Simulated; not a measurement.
# Si/AlP/CoSi2: a contact from a semiconductor to a metal, part 2 of 2

Is Si/AlP/CoSi2 a contact for electrons or for holes? The semiconductor is Si diamond(111), undoped, with its far face capped by hydrogen, and the metal is CoSi2 fluorite(111) turned by 180 degrees (type B), with AlP zinc blende(111) between them (whole bilayers). After relaxation the nearest pair at the metal is Si–Al at 2.52 Å, along the normal. The common net has a side of 3.868 Å, which strains the semiconductor by +0.0 %, the layer between by -0.7 % and the metal by +2.1 %, against typed lattice constants near PBE's. The first steps treat the bulk crystals alone.

PBE DFT, plane waves, PAW files (the session's first sound run).

So far. Step 4 (Relaxing the interfaces): The largest force component on a free atom ends at 0.037 eV/Å. At one or more of this run's solves the program warned of density in the dipole ramp over its bound, where dipole, forces and levels can be off. Step 5 (T(E) from the semiconductor into the metal, atomic …): The semiconductor's channels close between -0.45 and +0.20 eV.

### 6. T(E) from the semiconductor into the metal, atomic planes in the barrier 6, gap between the electrodes 12.01 Å

System of this step: Si/AlP/CoSi2. The cell holds 54 atoms: 38 Si, 3 P, 3 Al, 9 Co and 1 H. Cell: a = 3.868 Å, b = 3.868 Å, c = 96.365 Å, α = 90.0°, β = 90.0°, γ = 120.0°. Regions: left electrode, 20 atoms (20 Si); barrier, 6 atoms (3 P and 3 Al); right electrode, 27 atoms (18 Si and 9 Co). Vacuum lies along c.

A thicker layer between them.

File input.yaml:

```yaml
crystal:
  lattice:
    - [3.868, 0.0, 0.0]
    - [-1.934, 3.3497862618, 0.0]
    - [0.0, 0.0, 96.3647511369]
  atoms:
    - { symbol: Si, position: [0.66666667, 0.33333333, 0.1608471959] }
    - { symbol: Si, position: [0.0, 0.0, 0.1690401138] }
    - { symbol: Si, position: [0.0, 0.0, 0.1936188678] }
    - { symbol: Si, position: [0.33333333, 0.66666667, 0.2018117858] }
    - { symbol: Si, position: [0.33333333, 0.66666667, 0.2263905397] }
    - { symbol: Si, position: [0.66666667, 0.33333333, 0.2345834577] }
    - { symbol: Si, position: [0.66666667, 0.33333333, 0.2591622117] }
    - { symbol: Si, position: [0.0, 0.0, 0.2673551297] }
[... 42 atom lines left out ...]
    - { symbol: Si, position: [0.33333333, 0.66666667, 0.8394901458] }
    - { symbol: Co, position: [0.0, 0.0, 0.8471044038] }
    - { symbol: Si, position: [0.66666667, 0.33333333, 0.8547186618] }
    - { symbol: H, position: [0.66666667, 0.33333333, 0.1452813382] }
kpoints:
  mp_grid: { grid: [8, 8, 1] }
scf:
  occupations: { method: fermi_dirac, width: 0.1 }
  max_iter: 150
hamiltonian:
  xc: pbe
efield:
  axis: 3
  dipole_correction: true
output:
  transmission:
    kmesh: [12, 12]
    e_range: [-2.5, 2.5]
    de: 0.05
    leads: [[8, 10], [39, 42]]
  dos: { projected: true, e_range: [-6, 5], de: 0.05 }
  write_potential: true
  write_density: true
  volumetric_format: npy
```

On the command line:

```
dft run input.yaml --threads 8 --pin off --max-ram 24576MiB --backend cpu --events-out ev --progress --plain --runs-dir out
```

It took 4.2 min on 8 threads of Arm Neoverse V2, shared host; peak memory 9.8 GiB; 31 min of CPU time.

This step gave:

* free energy: -74205.4906 eV
* Fermi energy: 4.988 eV
* potential step in the lower lead: 29 meV
* work function, upper face: 4.960 eV
* work function, lower face: 4.244 eV
* dipole moment: -0.05133 e·Å
* dipole field: -0.007439 V/Å

One spin. Transmission, zone mean against energy, zero at the Fermi level:

| energy (eV) | transmission, zone mean |
| --- | --- |
| -2.400 | 0.395 |
| -2.200 | 0.394 |
| -2.000 | 0.188 |
| -1.800 | 0.186 |
| -1.600 | 0.0773 |
| -1.400 | 0.0232 |
| -1.200 | 0.00535 |
| -1.000 | 0.00150 |
| -0.800 | 7.5e-4 |
| -0.600 | 2.5e-4 |
| -0.400 | 0 |
| -0.200 | 0 |
| 0.000 | 0 |
| 0.200 | 0 |
| 0.400 | 0.00179 |
| 0.600 | 0.00907 |
| 0.800 | 0.00581 |
| 1.000 | 0.0112 |
| 1.200 | 0.0211 |
| 1.400 | 0.0386 |
| 1.600 | 0.108 |
| 1.800 | 0.147 |
| 2.000 | 0.275 |
| 2.200 | 0.497 |
| 2.400 | 0.662 |

One spin. The open channels, zone mean by energy, zero at the Fermi level:

| energy (eV) | lower lead | upper lead |
| --- | --- | --- |
| -2.400 | 1.63 | 1.15 |
| -2.200 | 1.59 | 1.44 |
| -2.000 | 1.55 | 1.55 |
| -1.800 | 1.34 | 2.10 |
| -1.600 | 1.02 | 1.79 |
| -1.400 | 0.771 | 1.24 |
| -1.200 | 0.646 | 1.72 |
| -1.000 | 0.354 | 1.63 |
| -0.800 | 0.312 | 1.67 |
| -0.600 | 0.146 | 1.94 |
| -0.400 | 0 | 1.79 |
| -0.200 | 0 | 1.60 |
| 0.000 | 0 | 1.27 |
| 0.200 | 0.0417 | 1.23 |
| 0.400 | 0.208 | 0.979 |
| 0.600 | 0.333 | 0.986 |
| 0.800 | 0.583 | 0.722 |
| 1.000 | 0.833 | 0.597 |
| 1.200 | 1.03 | 0.639 |
| 1.400 | 1.36 | 0.569 |
| 1.600 | 1.99 | 0.965 |
| 1.800 | 2.07 | 0.965 |
| 2.000 | 2.24 | 1.22 |
| 2.200 | 1.99 | 1.56 |
| 2.400 | 1.78 | 1.83 |

Projected DOS an atom over height of the atomic layer and energy from the Fermi level. Layers: H Si Si Si Si Si Si Si Si Si Si Si Si Si Si Si Si Si Si Si Si P Al P Al P Al Si Co Si Si Co Si Si Co Si Si Co Si Si Co Si Si Co Si Si Co Si Si Co Si Si Co Si; projections on atoms miss part of the total, and the computed bands can run out at the top of the range; a column is the mean of 4 neighbouring layers, the last of those left over.

Values in states/eV, 22 rows by 14 columns, each cell a mean:
```
0.04 0.04 0.05 0.05 0.05 0.04 0.05 0.03 0.03 0.03 0.03 0.03 0.05 0.04
0.21 0.23 0.24 0.24 0.27 0.26 0.30 0.23 0.24 0.25 0.23 0.23 0.30 0.30
0.37 0.42 0.40 0.41 0.35 0.40 0.58 0.46 0.51 0.51 0.50 0.52 0.51 0.47
0.62 0.71 0.73 0.65 0.59 0.56 0.56 0.40 0.37 0.34 0.35 0.32 0.27 0.26
0.48 0.53 0.53 0.60 0.64 0.52 0.54 0.25 0.27 0.27 0.26 0.32 0.39 0.36
0.49 0.55 0.55 0.51 0.51 0.53 0.56 0.50 0.53 0.55 0.54 0.53 0.45 0.33
0.45 0.68 0.66 0.66 0.61 0.54 0.32 0.39 0.42 0.41 0.45 0.41 0.38 0.49
0.20 0.35 0.36 0.42 0.54 0.43 0.17 0.16 0.14 0.13 0.13 0.13 0.17 0.52
0.07 0.17 0.19 0.21 0.28 0.23 0.13 0.20 0.15 0.14 0.16 0.14 0.15 0.36
0.01 0.03 0.04 0.07 0.13 0.12 0.18 0.35 0.24 0.26 0.29 0.26 0.27 0.51
0.00 0.00 0.00 0.00 0.01 0.02 0.11 0.57 0.47 0.46 0.57 0.47 0.48 1.01
0.07 0.11 0.11 0.08 0.04 0.01 0.19 1.09 0.75 0.74 1.08 0.74 0.68 1.17
0.18 0.28 0.28 0.24 0.16 0.08 0.23 1.70 0.88 0.90 1.59 0.88 0.95 2.48
0.42 0.60 0.56 0.53 0.40 0.25 0.39 2.15 1.26 1.26 2.26 1.24 1.25 1.92
0.54 0.65 0.64 0.64 0.63 0.53 0.66 1.08 0.62 0.60 0.98 0.63 0.61 1.29
0.60 0.69 0.71 0.68 0.70 0.75 0.64 0.71 0.54 0.55 0.74 0.55 0.54 0.85
0.54 0.66 0.68 0.72 0.73 0.76 0.62 0.64 0.59 0.60 0.73 0.58 0.62 0.68
0.47 0.62 0.60 0.59 0.62 0.85 0.57 0.89 0.93 0.94 1.07 0.94 0.92 0.61
0.56 0.48 0.52 0.55 0.51 0.58 0.38 0.66 0.54 0.53 0.54 0.54 0.50 0.31
0.22 0.22 0.23 0.26 0.42 0.63 0.29 0.38 0.39 0.39 0.37 0.39 0.37 0.21
0.09 0.14 0.13 0.13 0.17 0.26 0.31 0.26 0.26 0.27 0.24 0.26 0.29 0.16
0.13 0.19 0.18 0.18 0.17 0.28 0.47 0.24 0.27 0.27 0.24 0.27 0.27 0.17
```
Columns: height of the atomic layer (Å) from 16.1 to 82 (not evenly spaced); rows upwards: energy from the Fermi level (eV) from -6 to 5.

The semiconductor's channels close between -0.45 and +0.20 eV. In the worse lead the potential repeats within 29 meV, which the program flags as too much for a lead, so the lead is short or a field runs through it.

### 7. T(E) from the semiconductor into the metal, atomic planes in the barrier 8, gap between the electrodes 15.21 Å

System of this step: Si/AlP/CoSi2. The cell holds 56 atoms: 38 Si, 4 P, 4 Al, 9 Co and 1 H. Its edges and angles: a = 3.868 Å, b = 3.868 Å, c = 99.560 Å, α = 90.0°, β = 90.0°, γ = 120.0°. Regions: left electrode, 20 atoms (20 Si); barrier, 8 atoms (4 P and 4 Al); right electrode, 27 atoms (18 Si and 9 Co). Vacuum lies along c.

File input.yaml:

```yaml
crystal:
  lattice:
    - [3.868, 0.0, 0.0]
    - [-1.934, 3.3497862618, 0.0]
    - [0.0, 0.0, 99.5599710111]
  atoms:
    - { symbol: Si, position: [0.66666667, 0.33333333, 0.1556850594] }
    - { symbol: Si, position: [0.0, 0.0, 0.1636150386] }
    - { symbol: Si, position: [0.0, 0.0, 0.1874049763] }
    - { symbol: Si, position: [0.33333333, 0.66666667, 0.1953349556] }
    - { symbol: Si, position: [0.33333333, 0.66666667, 0.2191248933] }
    - { symbol: Si, position: [0.66666667, 0.33333333, 0.2270548725] }
    - { symbol: Si, position: [0.66666667, 0.33333333, 0.2508448102] }
    - { symbol: Si, position: [0.0, 0.0, 0.2587747894] }
[... 44 atom lines left out ...]
    - { symbol: Si, position: [0.66666667, 0.33333333, 0.8446414559] }
    - { symbol: Co, position: [0.33333333, 0.66666667, 0.8520113463] }
    - { symbol: Si, position: [0.0, 0.0, 0.8593812367] }
    - { symbol: H, position: [0.66666667, 0.33333333, 0.1406187633] }
kpoints:
  mp_grid: { grid: [8, 8, 1] }
scf:
  occupations: { method: fermi_dirac, width: 0.1 }
  max_iter: 150
hamiltonian:
  xc: pbe
efield:
  axis: 3
  dipole_correction: true
output:
  transmission:
    kmesh: [12, 12]
    e_range: [-2.5, 2.5]
    de: 0.05
    leads: [[8, 10], [41, 44]]
  dos: { projected: true, e_range: [-6, 5], de: 0.05 }
  write_potential: true
  write_density: true
  volumetric_format: npy
```

It took 4.4 min on 8 threads; peak memory 10 GiB.

One spin. Transmission, zone mean against energy, zero at the Fermi level:

| energy (eV) | transmission, zone mean |
| --- | --- |
| -2.400 | 0.264 |
| -2.300 | 0.358 |
| -2.200 | 0.332 |
| -2.000 | 0.251 |
| -1.800 | 0.106 |
| -1.600 | 0.0720 |
| -1.400 | 0.0121 |
| -1.200 | 0.00165 |
| -1.000 | 4.9e-4 |
| -0.800 | 2.2e-4 |
| -0.600 | 7.6e-5 |
| -0.400 | 0 |
| -0.200 | 0 |
| 0.000 | 0 |
| 0.200 | 0 |
| 0.400 | 5.5e-4 |
| 0.600 | 0.00423 |
| 0.800 | 0.00112 |
| 1.000 | 0.00341 |
| 1.200 | 0.0111 |
| 1.400 | 0.0251 |
| 1.600 | 0.111 |
| 1.800 | 0.140 |
| 2.000 | 0.218 |
| 2.200 | 0.374 |
| 2.400 | 0.709 |

The semiconductor's channels close between -0.45 and +0.20 eV. In the worse lead the potential repeats within 30 meV, which the program flags as too much for a lead, so the lead is short or a field runs through it.

### 8. Side by side

Times are for 8 threads of Arm Neoverse V2, shared host. Results by setting:

| no. | gap between the electrodes (Å) | potential step in the lower lead (meV) | time | memory (GiB) |
| --- | --- | --- | --- | --- |
| 1 | 8.82 | 26.3 | 3.4 min | 9.3 |
| 2 | 12.01 | 29 | 4.2 min | 9.8 |
| 3 | 15.21 | 29.9 | 4.4 min | 10 |

The runs together. Table of transmission, zone mean by energy, zero at the Fermi level:

| energy (eV) | 8.82 | 12.01 | 15.21 |
| --- | --- | --- | --- |
| -2.450 | 0.543 | 0.388 | 0.279 |
| -2.400 | 0.532 | 0.395 | 0.264 |
| -2.300 | 0.489 | 0.388 | 0.358 |
| -2.200 | 0.438 | 0.394 | 0.332 |
| -2.000 | 0.184 | 0.188 | 0.251 |
| -1.950 | 0.273 | 0.165 | 0.175 |
| -1.800 | 0.170 | 0.186 | 0.106 |
| -1.600 | 0.101 | 0.0773 | 0.0720 |
| -1.400 | 0.0543 | 0.0232 | 0.0121 |
| -1.200 | 0.0190 | 0.00535 | 0.00165 |
| -1.000 | 0.00553 | 0.00150 | 4.9e-4 |
| -0.800 | 0.00295 | 7.5e-4 | 2.2e-4 |
| -0.600 | 9.7e-4 | 2.5e-4 | 7.6e-5 |
| -0.400 | 0 | 0 | 0 |
| -0.200 | 0 | 0 | 0 |
| 0.000 | 0 | 0 | 0 |
| 0.200 | 0 | 0 | 0 |
| 0.400 | 0.00585 | 0.00179 | 5.5e-4 |
| 0.600 | 0.0206 | 0.00907 | 0.00423 |
| 0.800 | 0.0185 | 0.00581 | 0.00112 |
| 1.000 | 0.0312 | 0.0112 | 0.00341 |
| 1.200 | 0.0316 | 0.0211 | 0.0111 |
| 1.400 | 0.0412 | 0.0386 | 0.0251 |
| 1.600 | 0.170 | 0.108 | 0.111 |
| 1.800 | 0.218 | 0.147 | 0.140 |
| 2.000 | 0.409 | 0.275 | 0.218 |
| 2.200 | 0.567 | 0.497 | 0.374 |
| 2.400 | 0.834 | 0.662 | 0.709 |

### 9. The first cell with another functional, cutoff 500 eV

This step: r2SCAN DFT, plane waves, PAW files; ballistic transmission by layer matching between semi-infinite leads.

System of this step: Si/AlP/CoSi2. The cell holds 52 atoms: 38 Si, 2 P, 2 Al, 9 Co and 1 H. Cell: a = 3.868 Å, b = 3.868 Å, c = 93.170 Å, α = 90.0°, β = 90.0°, γ = 120.0°. Regions: left electrode, 20 atoms (20 Si); barrier, 4 atoms (2 P and 2 Al); right electrode, 27 atoms (18 Si and 9 Co). Vacuum lies along c.

r2SCAN opens the gap somewhat, so the first cell is run again with it to see how the barriers share the change.

File input.yaml:

```yaml
crystal:
  lattice:
    - [3.868, 0.0, 0.0]
    - [-1.934, 3.3497862618, 0.0]
    - [0.0, 0.0, 93.1695312626]
  atoms:
    - { symbol: Si, position: [0.66666667, 0.33333333, 0.1663634] }
    - { symbol: Si, position: [0.0, 0.0, 0.1748372916] }
    - { symbol: Si, position: [0.0, 0.0, 0.2002589662] }
    - { symbol: Si, position: [0.33333333, 0.66666667, 0.2087328577] }
    - { symbol: Si, position: [0.33333333, 0.66666667, 0.2341545323] }
    - { symbol: Si, position: [0.66666667, 0.33333333, 0.2426284239] }
    - { symbol: Si, position: [0.66666667, 0.33333333, 0.2680500985] }
    - { symbol: Si, position: [0.0, 0.0, 0.27652399] }
[... 40 atom lines left out ...]
    - { symbol: Si, position: [0.0, 0.0, 0.8339855107] }
    - { symbol: Co, position: [0.66666667, 0.33333333, 0.8418608973] }
    - { symbol: Si, position: [0.33333333, 0.66666667, 0.8497362838] }
    - { symbol: H, position: [0.66666667, 0.33333333, 0.1502637162] }
kpoints:
  mp_grid: { grid: [8, 8, 1] }
scf:
  occupations: { method: fermi_dirac, width: 0.1 }
  max_iter: 150
hamiltonian:
  xc: r2scan
efield:
  axis: 3
  dipole_correction: true
output:
  transmission:
    kmesh: [12, 12]
    e_range: [-2.5, 2.5]
    de: 0.05
    leads: [[8, 10], [37, 40]]
  dos: { projected: true, e_range: [-6, 5], de: 0.05 }
  write_potential: true
  write_density: true
  volumetric_format: npy
```

Wall time 6.1 min (8 threads); peak memory 13 GiB; 45 min of CPU time.

This step gave:

- free energy: -73094.2548 eV
- Fermi energy: 4.939 eV
- potential step in the lower lead: 28.5 meV
- potential step in the upper lead: 11.1 meV
- work function, upper face: 5.115 eV
- work function, lower face: 4.207 eV
- dipole moment: -0.06500 e·Å
- dipole field: -0.009743 V/Å

One spin. Table of transmission, zone mean by energy, zero at the Fermi level:

| energy (eV) | transmission, zone mean |
| --- | --- |
| -2.400 | 0.408 |
| -2.200 | 0.169 |
| -2.000 | 0.143 |
| -1.800 | 0.0816 |
| -1.600 | 0.0547 |
| -1.400 | 0.0124 |
| -1.200 | 0.00136 |
| -1.000 | 0.00192 |
| -0.800 | 7.3e-4 |
| -0.600 | 0 |
| -0.400 | 0 |
| -0.200 | 0 |
| 0.000 | 0 |
| 0.200 | 0 |
| 0.400 | 0.00504 |
| 0.600 | 0.0214 |
| 0.800 | 0.0142 |
| 1.000 | 0.0262 |
| 1.200 | 0.0250 |
| 1.400 | 0.0510 |
| 1.600 | 0.0389 |
| 1.800 | 0.129 |
| 2.000 | 0.220 |
| 2.200 | 0.328 |
| 2.400 | 0.580 |

One spin. Open channels, zone mean against energy, zero at the Fermi level:

| energy (eV) | lower lead | upper lead |
| --- | --- | --- |
| -2.400 | 1.59 | 1.19 |
| -2.200 | 1.47 | 1.48 |
| -2.000 | 1.34 | 1.53 |
| -1.800 | 1.02 | 1.83 |
| -1.600 | 0.688 | 1.98 |
| -1.400 | 0.646 | 1.19 |
| -1.200 | 0.354 | 1.59 |
| -1.000 | 0.312 | 1.47 |
| -0.800 | 0.146 | 1.88 |
| -0.600 | 0 | 1.88 |
| -0.400 | 0 | 1.83 |
| -0.200 | 0 | 1.52 |
| 0.000 | 0 | 1.27 |
| 0.200 | 0.0417 | 1.23 |
| 0.400 | 0.125 | 0.979 |
| 0.600 | 0.333 | 0.979 |
| 0.800 | 0.583 | 0.854 |
| 1.000 | 0.75 | 0.611 |
| 1.200 | 0.944 | 0.597 |
| 1.400 | 1.32 | 0.472 |
| 1.600 | 1.49 | 0.431 |
| 1.800 | 1.99 | 0.757 |
| 2.000 | 2.15 | 0.882 |
| 2.200 | 2.30 | 1.09 |
| 2.400 | 1.95 | 1.47 |

Projected DOS an atom over height of the atomic layer and energy from the Fermi level. Layers: H Si Si Si Si Si Si Si Si Si Si Si Si Si Si Si Si Si Si Si Si P Al P Al Si Co Si Si Co Si Si Co Si Si Co Si Si Co Si Si Co Si Si Co Si Si Co Si Si Co Si; projections on atoms miss part of the total, and the computed bands can run out at the top of the range; a column is the mean of 4 neighbouring layers, the last of those left over.

Ten even steps from '_' (0.00 states/eV) to '@' (2.39 states/eV), each cell a mean:
```
__________________________
..........................
..::........::..::::::....
::::::::::::..__________..
..::::::::::..............
::::::::::::..::::::::::..
..::::::::..____..______..
__..........____________..
________..________________
____________......__......
____________....::....::::
____________--::==----==--
____________----++----**++
..........__++++@@++++@@==
..::::::::..::::==::::==--
::::::::::::::::::::::::::
::----::::--::::::::::::::
::::::::::--::--==--------
..::::::::::::----::::::::
::....::..::..............
________..................
__________......__......__
```
Columns: height of the atomic layer (Å) from 16.1 to 77.9 (not evenly spaced); rows upwards: energy from the Fermi level (eV) from -6 to 5.

The semiconductor's channels close between -0.65 and +0.20 eV. In the worse lead the potential repeats within 28 meV, which the program flags as too much for a lead, so the lead is short or a field runs through it.

### 10. Summary of results

| Item | Value |
| --- | --- |
| valence edge of the semiconductor lead against the Fermi level, 4 planes | -0.45 eV |
| conduction edge of the semiconductor lead against the Fermi level, 4 planes | +0.20 eV |
| valence edge of the semiconductor lead against the Fermi level, 6 planes | -0.45 eV |
| conduction edge of the semiconductor lead against the Fermi level, 6 planes | +0.20 eV |
| valence edge of the semiconductor lead against the Fermi level, 8 planes | -0.45 eV |
| conduction edge of the semiconductor lead against the Fermi level, 8 planes | +0.20 eV |
| valence edge of the semiconductor lead against the Fermi level, r2SCAN | -0.65 eV |
| conduction edge of the semiconductor lead against the Fermi level, r2SCAN | +0.20 eV |

The metal's Fermi level lies in the gap of the semiconductor, 0.20 eV under the first conduction channel and 0.45 eV over the last valence one, as read in the lead, away from the contact; bands can bend on the way there. The edges are read from the typed mesh and energy grid, to 0.05 eV at best; the semiconductor's potential still steps by 26 meV a period, so they depend on where the lead is cut. Adding 4 atomic planes to the layer under the metal moves the conduction edge by +0.00 eV, about one grid step or less. r2SCAN moves the edges to -0.65 and +0.20 eV, 0.85 eV apart on the grid against 0.65 eV. The semiconductor is undoped and only a few nanometres thick, with its far face capped by hydrogen. A semilocal functional narrows gaps, and the two barriers add up to the gap, so their sum is too small. No spin-orbit coupling, phonons, disorder or image charges enter; the interfaces are ordered, one cell wide and lattice-matched by strain. Semilocal gaps are too small, which can bring a band edge of the barrier nearer to the Fermi level than it is.

[Logs are printed without paths, hosts, clocks, repeated set-up lines and the standing remarks that a program may print on its own settings, such as how far it seeks lower states.]

[Hosts, paths, dates, database ids (printed as entryN), source tags and the programs' standing remarks are cut or masked in the printed files.]
